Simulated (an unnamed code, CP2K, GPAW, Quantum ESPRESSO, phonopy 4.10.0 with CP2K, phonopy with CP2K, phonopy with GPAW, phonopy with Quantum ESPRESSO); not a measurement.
# CaAgH3 (Pm-3m): zone-centre modes from displaced atoms, part 2 of 2

Is this structure of CaAgH3 (Pm-3m) stable at the zone centre, and do the programs agree?

Quantum ESPRESSO 7.5; DFT LDA, scalar-relativistic, plane waves, JTH PAW pseudopotentials (first level; the others are named where they enter).

So far, highest optical zone-centre mode (no LO-TO term) (cm⁻¹): step 5 (from forces to phonons, Quantum ESPRESSO LDA (own cell)) 1705; step 8 (from forces to phonons, GPAW LDA (own cell)) 1701.

The structure was built from a prototype and need not be the compound's stable phase.

### 10. Displaced cells, CP2K GFN1-xTB

Extended tight binding keeps a minimal basis and fitted matrix elements, to save cost against DFT; its parameters were fitted to molecules.

This step: GFN1-xTB tight binding, periodic (CP2K 2026.2).

forces.py

```python
import os
import numpy as np
from ase.io import read, write
from ase.calculators.cp2k import CP2K
from glob import glob

INP = '''&FORCE_EVAL
 &DFT
  &QS
   METHOD xTB
   EPS_DEFAULT 1E-12
   &XTB
    GFN_TYPE 1
    DO_EWALD T
    CHECK_ATOMIC_CHARGES F
   &END
  &END
  &POISSON
   &EWALD
    EWALD_TYPE SPME
    ALPHA 1.0
    GMAX 75
   &END
  &END
  &KPOINTS
   SCHEME MONKHORST-PACK 8 8 8
   GAMMA_CENTERED T
  &END
  &SCF
   EPS_SCF 1E-6
   SCF_GUESS ATOMIC
   ADDED_MOS 10
   &DIAGONALIZATION
   &END
   &MIXING
    METHOD BROYDEN_MIXING
    ALPHA 0.2
    NBUFFER 10
   &END
   &SMEAR
    METHOD FERMI_DIRAC
    ELECTRONIC_TEMPERATURE 300
   &END
  &END
 &END
&END'''

def calculator(label):
    return CP2K(command='mpirun -n 4 cp2k.psmp -s', label=label, xc=None, basis_set=None, basis_set_file=None, potential_file=None,
                pseudo_potential=None, cutoff=None, max_scf=200, poisson_solver=None, stress_tensor=False, print_level='MEDIUM', inp=INP)

forces = []
for name in sorted(glob('POSCAR-*')):
    atoms = read(name, format='vasp')
    atoms.calc = calculator(name.replace('POSCAR', 'disp'))
    forces.append(atoms.get_forces())
    print(name, 'energy', round(atoms.get_potential_energy(), 6), 'eV  largest force', round(float(abs(forces[-1]).max()), 5), 'eV/A', flush=True)
    atoms.calc.close()
np.save('forces.npy', np.array(forces))
```

POSCAR

```
Ag Ca H 
 1.0000000000000000
     4.0064813999999984    0.0000000000000000    0.0000000000000000
     0.0000000000000000    4.0064813999999984    0.0000000000000000
     0.0000000000000000    0.0000000000000000    4.0064813999999984
 Ag  Ca  H  
   1   1   3
Direct
  0.0000000000000000  0.0000000000000000  0.0000000000000000
  0.5000000000000000  0.5000000000000000  0.5000000000000000
  0.5000000000000000  0.5000000000000000  0.0000000000000000
  0.5000000000000000  0.0000000000000000  0.5000000000000000
  0.0000000000000000  0.5000000000000000  0.5000000000000000
```

displace.py

```python
import phonopy
from phonopy.interface.calculator import read_crystal_structure, write_supercells_with_displacements

cell, info = read_crystal_structure('POSCAR', interface_mode='vasp')
ph = phonopy.Phonopy(cell, supercell_matrix=[1, 1, 1], primitive_matrix='P')
ph.generate_displacements(distance=0.03)
write_supercells_with_displacements('vasp', ph.supercell, ph.supercells_with_displacements)
ph.save('phonopy_disp.yaml')
print(len(ph.supercells_with_displacements), 'displaced supercells of', len(ph.supercell), 'atoms')
```

On the command line:

```console
python displace.py
python forces.py
```

The largest force components lie between 0.010 and 0.076 eV/Å.

### 11. From forces to phonons, CP2K GFN1-xTB

phonons.py

```python
import numpy as np
import phonopy

ph = phonopy.load('phonopy_disp.yaml', produce_fc=False, is_nac=False)
f = np.load('forces.npy')
ph.forces = f - f.mean(axis=1, keepdims=True)
ph.produce_force_constants()
ph.symmetrize_force_constants()
ph.run_qpoints([[0, 0, 0]])
print('THz', np.round(ph.qpoints.frequencies[0], 3))
ph.set_irreps([0, 0, 0], degeneracy_tolerance=0.05)
ph.show_irreps()
```

On the command line:

```console
python phonons.py
```

Numbers from this step:

| Item | Value |
| --- | --- |
| highest optical zone-centre mode (no LO-TO term) | 1019 cm⁻¹ |
| lowest optical zone-centre mode | -324.9 cm⁻¹ |

No LO-TO term; unit eigenvectors of the mass-weighted matrix. Modes at Γ, with each element's share of the kinetic energy (negative means imaginary):

```csv
mode,frequency (cm⁻¹),symmetry,Ag %,Ca %,H %
1,-324.9,T1u,1,1,98
2,-324.9,T1u,1,1,98
3,-324.9,T1u,1,1,98
4,-23.0,T1u,28,71,1
5,-23.0,T1u,28,71,1
6,-23.0,T1u,28,71,1
7,0.0,T1u,71,27,2
8,0.0,T1u,71,27,2
9,0.0,T1u,71,27,2
10,35.5,T2u,0,0,100
11,35.5,T2u,0,0,100
12,35.5,T2u,0,0,100
13,1019.3,T1u,0,1,99
14,1019.3,T1u,0,1,99
15,1019.3,T1u,0,1,99
```

Displacements in mode 2 (-324.9 cm⁻¹), the largest set to 1:
```
Ag1  0.00  0.00 -0.01
Ca2  0.00  0.00 -0.03
H3   0.00  0.09  0.31
H4   0.00  0.03  1.00
H5   0.00  0.09  1.00
```

Displacements in mode 14 (1019.3 cm⁻¹), the largest set to 1:
```
Ag1  0.00  0.00  0.00
Ca2  0.00 -0.02  0.01
H3   0.00 -0.16 -0.70
H4   0.00  1.00  0.11
H5   0.00 -0.16  0.11
```

The highest optical mode goes from 1705 cm⁻¹ in the first level to 1019 cm⁻¹ in the same cell, which was relaxed with LDA and not with GFN1-xTB.

### 12. The two compared: Quantum ESPRESSO LDA JTH PAW 40 (own cell) and CP2K GFN1-xTB

Numbers from this step:

| Quantity | Value |
| --- | --- |
| root-mean-square difference | 500.9 cm⁻¹ |
| largest difference | 685.9 cm⁻¹ |

Optical modes, paired by symmetry label. Frequencies side by side, by row:

| q (reciprocal lattice) | mode | Quantum ESPRESSO LDA JTH PAW 40 (own cell) (cm⁻¹) | CP2K GFN1-xTB (cm⁻¹) |
| --- | --- | --- | --- |
| 0 0 0 | 1 | -623.2 | 35.52 |
| 0 0 0 | 2 | -623.2 | 35.52 |
| 0 0 0 | 3 | -623.2 | 35.52 |
| 0 0 0 | 4 | -610.6 | -324.9 |
| 0 0 0 | 5 | -610.6 | -324.9 |
| 0 0 0 | 6 | -610.6 | -324.9 |
| 0 0 0 | 10 | 108.8 | -23.01 |
| 0 0 0 | 11 | 108.8 | -23.01 |
| 0 0 0 | 12 | 108.8 | -23.01 |
| 0 0 0 | 13 | 1705 | 1019 |
| 0 0 0 | 14 | 1705 | 1019 |
| 0 0 0 | 15 | 1705 | 1019 |

The largest difference on the solved modes is 685.9 cm⁻¹, 40 % of the first level's highest frequency, on a mode that goes from 1705 to 1019 cm⁻¹.

### 13. All levels side by side

Results are set side by side.

Optical modes at the zone centre, no LO-TO term. Levels:

```csv
level,volume (Å³/atom),highest (cm⁻¹),median (cm⁻¹),lowest optical (cm⁻¹),imaginary modes
Quantum ESPRESSO LDA JTH PAW 40 (own cell),12.86,1705,-250.9,-623.2,6
GPAW LDA 650 (own cell),12.97,1701,-251.8,-631.3,6
CP2K GFN1-xTB,12.86,1019,6.3,-324.9,6
```

The highest mode spans 1019.3 to 1705.3 cm⁻¹ over the rows.

### 14. Outcome

```json
{"space group after relaxation": "Pm-3m", "highest and lowest optical mode, Quantum ESPRESSO LDA JTH PAW 40 (own cell)": "1705 and -623 cm⁻¹", "highest and lowest optical mode, GPAW LDA 650 (own cell)": "1701 and -631 cm⁻¹", "highest and lowest optical mode, CP2K GFN1-xTB": "1019 and -325 cm⁻¹", "highest optical zone-centre mode (no LO-TO term) (first level)": "1705 cm⁻¹"}
```

What this shows: With Quantum ESPRESSO LDA the optical modes of CaAgH3 at the zone centre run from 623i to 1705 cm⁻¹, so the structure is a saddle point at this level. Without the LO-TO term the highest polar mode is the transverse one. In the first level's cell, CP2K GFN1-xTB misses Quantum ESPRESSO LDA JTH PAW 40 by 29 % of its highest frequency (root mean square). Each in its own relaxed cell, GPAW LDA 650 misses Quantum ESPRESSO LDA JTH PAW 40 by 0.27 % of its highest frequency (root mean square). GPAW LDA 650 (own cell) and CP2K GFN1-xTB stand 29 % apart by the same measure. Imaginary modes count as negative numbers here; near zero a small change of the force constants moves a frequency far, so these shares overstate differences in soft modes and another measure could rank the levels otherwise. Every level has imaginary modes at the zone centre, so this structure is a saddle point. No LO-TO term was added to the displaced-cell results, so polar modes near Γ lack their splitting. Fitted and semiempirical models are trusted only near the systems that they were fitted to. These are harmonic frequencies at zero temperature: anharmonic shifts and linewidths and thermal expansion are left out. The unnamed code's run uses PAW files made for PBE under another functional. The structure is a hypothetical one, built on a prototype.

[Host names and launcher messages were left out of these logs when they were recorded.]

[Logs are printed without paths, hosts, clocks, repeated set-up lines and the standing remarks that a program may print on its own settings, such as how far it seeks lower states.]

[Hosts, paths, dates, database ids (printed as entryN), source tags and the programs' standing remarks are cut or masked in the printed files.]
